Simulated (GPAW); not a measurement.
# In2S2 monolayer in an electric field

Aim: the dipole that a field along the normal induces in In2S2 monolayer.

Method: GPAW, PAW setups; layer in a repeated cell with vacuum, relaxation of atoms and in-plane cell, in the first sound run; inputs show where later runs differ, in GPAW 26.7.0.

### Step 1. Set-up

The cell holds 4 atoms: 2 S and 2 In. Its edges and angles: a = 3.900 Å, b = 3.900 Å, c = 19.013 Å, α = 90.0°, β = 90.0°, γ = 120.0°. Vacuum lies along c.

### Step 2. Relaxation

The atoms are relaxed first, since the surface dipole, and with it the work function, follows the positions of the outer layers.

run.py

```python
import json
import numpy as np
from ase import Atoms
from ase.filters import FrechetCellFilter
from ase.optimize import BFGS
from gpaw import GPAW, PW

slab = Atoms(
    ['S', 'In', 'In', 'S'],
    positions=[
        [-0.00000, 2.25167, 7.00000],
        [0.00000, 0.00000, 8.08628],
        [0.00000, 0.00000, 10.92628],
        [-0.00000, 2.25167, 12.01256]],
    cell=[[3.9, 0.0, 0.0], [-1.95, 3.3775, 0.0], [0.0, 0.0, 19.0126]],
    pbc=[True, True, True])

slab.calc = GPAW(mode=PW(600), xc='PBE', kpts={'size': (9, 9, 1), 'gamma': True},
                 occupations={'name': 'fermi-dirac', 'width': 0.05}, nbands='160%',
                 convergence={'density': 1e-05}, maxiter=200,
                 symmetry={'tolerance': 1e-3}, txt='slab.txt')
result = {}
# The in-plane cell is free; stress needs a cell that repeats along all three vectors
path = []
opt = BFGS(FrechetCellFilter(slab, mask=[1, 1, 0, 0, 0, 1]), maxstep=0.2)
opt.attach(lambda: path.append((slab.get_potential_energy(), slab.positions.tolist(), slab.get_forces().tolist())))
result['relaxed'] = bool(opt.run(fmax=0.02, steps=45))
result['path'] = path
result['cell'] = slab.cell.tolist()
print('in-plane lattice', slab.cell.cellpar().round(4)[[0, 1, 5]])
energy = slab.get_potential_energy()
fermi = slab.calc.get_fermi_level()
v = slab.calc.get_electrostatic_potential().mean((0, 1)) - fermi
n = slab.calc.get_pseudo_density().mean((0, 1))
L = slab.cell[2, 2]
z = np.arange(len(v)) * L / len(v)
low, high = slab.positions[:, 2].min(), slab.positions[:, 2].max()
below, above = np.interp([low - 4.8, high + 4.8], z, v)
slopes = [np.interp(x, z, np.gradient(v, z)) for x in (low - 4.8, high + 4.8)]
eps = np.array([[slab.calc.get_eigenvalues(k, s) for k in range(len(slab.calc.get_ibz_k_points()))]
                for s in range(slab.calc.get_number_of_spins())]) - fermi
top, bottom = eps[eps < 0].max(), eps[eps > 0].min()
dipole = slab.get_dipole_moment()[2]
print(f'energy {energy:.4f} eV, Fermi level {fermi:.4f} eV, dipole {dipole:.5f} e A')
print(f'potential 4.8 A off the faces, from the Fermi level: lower {below:.4f} eV, upper {above:.4f} eV')
print(f'slope of the potential there: lower {slopes[0]:.5f}, upper {slopes[1]:.5f} eV/A')
print(f'nearest levels on the mesh: {top:.4f} and {bottom:.4f} eV')
print('magnetic moment', round(slab.get_magnetic_moment(), 3))
result.update(energy=energy, fermi=fermi, dipole=dipole, below=below, above=above, slopes=slopes, edges=[top, bottom],
              z=z.tolist(), v=v.tolist(), n=n.tolist(), positions=slab.positions.tolist(),
              forces=slab.get_forces(apply_constraint=False).tolist(), moments=slab.get_magnetic_moments().tolist())
json.dump(result, open('result.json', 'w'))
```

Launch:

```console
OMP_NUM_THREADS=1 OPENBLAS_NUM_THREADS=1 python run.py
```

What it wrote:

```text
Step          Energy          fmax
BFGS:    0      -15.850718        0.737527
BFGS:    1      -15.880320        0.509884
BFGS:    2      -15.910669        0.127226
BFGS:    3      -15.911604        0.125870
BFGS:    4      -15.917788        0.060752
BFGS:    5      -15.917999        0.056719
BFGS:    6      -15.918159        0.049137
BFGS:    7      -15.918406        0.049752
BFGS:    8      -15.918676        0.052083
BFGS:    9      -15.918819        0.026963
BFGS:   10      -15.918862        0.005900
in-plane lattice [  3.9117   3.9117 120.    ]
energy -15.9189 eV, Fermi level -1.1521 eV, dipole -0.00054 e A
potential 4.8 A off the faces, from the Fermi level: lower 5.4390 eV, upper 5.4406 eV
slope of the potential there: lower -0.00043, upper -0.00032 eV/A
nearest levels on the mesh: -0.9132 and 0.7759 eV
magnetic moment 0.0
```

Wall time 9.7 min (1 thread of Arm Neoverse V1, shared host); peak memory 0.5 GiB.

Numbers from this step:

| Quantity | Value |
| --- | --- |
| dipole along the normal | -5.39e-4 e·Å |
| levels nearest the Fermi level on the mesh | -0.9132, 0.7759 eV from the Fermi level |

The electrostatic potential energy of an electron (without an applied field's), less the Fermi level, planar mean oscillates, so the rows of the table below give means over windows of 1 Å about each position, cut where the curve ends. Its maxima inside the range that stand out by 2 % of the span (Å: eV): 7.5: -7.81, 9.5: 2.22, 11.5: -7.81. Its minima: 7.0: -12.6, 8.1: -13.7, 10.9: -13.7, 12.1: -12.6.

Table of electrostatic potential energy of an electron (without an applied field's), less the Fermi level, planar mean by z; means over each step:

z (Å), electrostatic potential energy of an electron (without an applied field's), less the Fermi level, planar mean (eV) and a bar from the least value:
```
        0        5.4 ##############################
        1        5.4 ##############################
        2        5.4 ##############################
        3        5.4 ##############################
        4        5.4 ##############################
        5        5.3 ##############################
        6        2.5 #########################
        7       -9.4 ###
        8      -11.1 
        9       -0.8 ###################
       10       -0.7 ###################
       11      -11.1 
       12       -9.4 ###
       13        2.4 ########################
       14        5.3 ##############################
       15        5.4 ##############################
       16        5.4 ##############################
       17        5.4 ##############################
       18        5.4 ##############################
```

The pseudo valence density, planar mean by z:

z (Å), pseudo valence density, planar mean (e/Å³) and a bar:
```
      3.5       0.00 
      4.0       0.00 
      4.5       0.00 
      5.0       0.01 
      5.5       0.02 #
      6.0       0.11 ###
      6.5       0.28 ########
      7.0       0.32 ##########
      7.5       0.48 ##############
      8.0       0.99 ##############################
      8.5       0.48 ##############
      9.0       0.13 ####
      9.5       0.08 ##
     10.0       0.13 ####
     10.5       0.46 ##############
     11.0       1.00 ##############################
     11.5       0.49 ###############
     12.0       0.33 ##########
     12.5       0.28 ########
     13.0       0.11 ###
     13.5       0.03 #
     14.0       0.01 
     14.5       0.00 
     15.0       0.00 
     15.5       0.00
```

The relaxation lowered the energy of the cell by 0.0681 eV (energies extrapolated to zero smearing; the optimiser's log prints free energies). The largest force left on a free atom is 0.0059 eV/Å.

### Step 3. The slab's potential

The work function is the vacuum plateau of the electrostatic potential less the Fermi level; a dipole layer lets the two faces have plateaus of their own.

This step: GPAW, PAW setups; slab in vacuum (GPAW 26.7.0).

The cell differs from the one that the last finished run ended in (c 19.013 → 19.177 Å).

run.py: that of step 2 with these lines changed.

```diff
@@ -3,4 +3,2 @@
 from ase import Atoms
-from ase.filters import FrechetCellFilter
-from ase.optimize import BFGS
 from gpaw import GPAW, PW
@@ -10,22 +8,15 @@
     positions=[
-        [-0.00000, 2.25167, 7.00000],
-        [0.00000, 0.00000, 8.08628],
-        [0.00000, 0.00000, 10.92628],
-        [-0.00000, 2.25167, 12.01256]],
-    cell=[[3.9, 0.0, 0.0], [-1.95, 3.3775, 0.0], [0.0, 0.0, 19.0126]],
-    pbc=[True, True, True])
+        [-0.00000, 2.25842, 7.00000],
+        [0.00000, -0.00000, 8.17841],
+        [-0.00000, 0.00000, 10.99807],
+        [-0.00000, 2.25842, 12.17648]],
+    cell=[[3.91168, -0.0, 0.0], [-1.95584, 3.38762, 0.0], [0.0, 0.0, 19.1765]],
+    pbc=[True, True, False])
 
-slab.calc = GPAW(mode=PW(600), xc='PBE', kpts={'size': (9, 9, 1), 'gamma': True},
+slab.calc = GPAW(mode=PW(400), xc='PBE', kpts={'size': (9, 9, 1), 'gamma': True},
                  occupations={'name': 'fermi-dirac', 'width': 0.05}, nbands='160%',
                  convergence={'density': 1e-05}, maxiter=200,
+                 poissonsolver={'dipolelayer': 'xy'},
                  symmetry={'tolerance': 1e-3}, txt='slab.txt')
 result = {}
-# The in-plane cell is free; stress needs a cell that repeats along all three vectors
-path = []
-opt = BFGS(FrechetCellFilter(slab, mask=[1, 1, 0, 0, 0, 1]), maxstep=0.2)
-opt.attach(lambda: path.append((slab.get_potential_energy(), slab.positions.tolist(), slab.get_forces().tolist())))
-result['relaxed'] = bool(opt.run(fmax=0.02, steps=45))
-result['path'] = path
-result['cell'] = slab.cell.tolist()
-print('in-plane lattice', slab.cell.cellpar().round(4)[[0, 1, 5]])
 energy = slab.get_potential_energy()
```

What it wrote:

```text
energy -15.6065 eV, Fermi level -1.1910 eV, dipole -0.00035 e A
potential 4.8 A off the faces, from the Fermi level: lower 5.4416 eV, upper 5.4452 eV
slope of the potential there: lower -0.00015, upper 0.00015 eV/A
nearest levels on the mesh: -0.9111 and 0.7749 eV
magnetic moment 0.0
```

Elapsed: 32 s, on 1 thread; peak memory 0.22 GiB.

This step gave:

* dipole along the normal: -3.53e-4 e·Å
* levels nearest the Fermi level on the mesh: -0.9111, 0.7749 eV from the Fermi level
* upper work function: 5.445 eV
* lower work function: 5.442 eV
* upper ionisation energy: 6.356 eV

Electrostatic potential energy of an electron (without an applied field's), less the Fermi level, planar mean against z:

```
z (Å)  electrostatic potential energy of an electron (without an applied field's), less the Fermi level, planar mean (eV)
  0.0                                                                                                                5.44
  0.5                                                                                                                5.44
  1.0                                                                                                                5.44
  1.5                                                                                                                5.44
  2.0                                                                                                                5.44
  2.5                                                                                                                5.44
  3.0                                                                                                                5.44
  3.5                                                                                                                5.44
  4.0                                                                                                                5.44
  4.5                                                                                                                5.42
  5.0                                                                                                                5.37
  5.5                                                                                                                5.09
  6.0                                                                                                                3.79
  6.5                                                                                                               -1.71
  7.0                                                                                                               -12.3
  7.5                                                                                                               -7.92
  8.0                                                                                                               -12.7
  8.5                                                                                                               -9.39
  9.0                                                                                                              -0.664
  9.5                                                                                                                2.15
 10.0                                                                                                               0.893
 10.5                                                                                                               -5.70
 11.0                                                                                                               -13.6
 11.5                                                                                                               -8.47
 12.0                                                                                                               -11.4
 12.5                                                                                                               -5.84
 13.0                                                                                                                2.65
 13.5                                                                                                                4.84
 14.0                                                                                                                5.31
 14.5                                                                                                                5.42
 15.0                                                                                                                5.44
 15.5                                                                                                                5.44
 16.0                                                                                                                5.44
 16.5                                                                                                                5.45
 17.0                                                                                                                5.45
 17.5                                                                                                                5.45
 18.0                                                                                                                5.45
 18.5                                                                                                                5.45
 19.0                                                                                                                5.44
```

Table of pseudo valence density, planar mean by z:

```
z (Å)  pseudo valence density, planar mean (e/Å³)
 0.00                                           0
 0.64                                           0
 1.28                                           0
 1.92                                           0
 2.56                                      2.6e-6
 3.20                                      1.7e-5
 3.84                                      1.1e-4
 4.47                                      7.7e-4
 5.33                                      0.0107
 5.97                                      0.0757
 6.61                                       0.283
 7.24                                       0.383
 7.88                                       0.752
 8.52                                       0.561
 9.16                                       0.114
 9.80                                      0.0880
10.44                                       0.293
11.08                                        1.03
11.72                                       0.440
12.36                                       0.294
13.00                                       0.135
13.64                                      0.0208
14.49                                     0.00148
15.13                                      2.1e-4
15.77                                      3.2e-5
16.41                                      5.0e-6
17.05                                           0
17.68                                           0
18.32                                           0
18.96                                           0
```

The layer is gapped, so the Fermi level lies somewhere inside the gap, set by smearing and numerics, and these work functions are no property of the material; the band edges below the vacuum level are. The potential is flat to 1.5e-4 eV/Å where it is read, so the vacuum is wide enough.

(Continued in part 2 of 3.)

[Logs are printed without paths, hosts, clocks, repeated set-up lines and the standing remarks that a program may print on its own settings, such as how far it seeks lower states.]

[Hosts, paths, dates, database ids (printed as entryN), source tags and the programs' standing remarks are cut or masked in the printed files.]
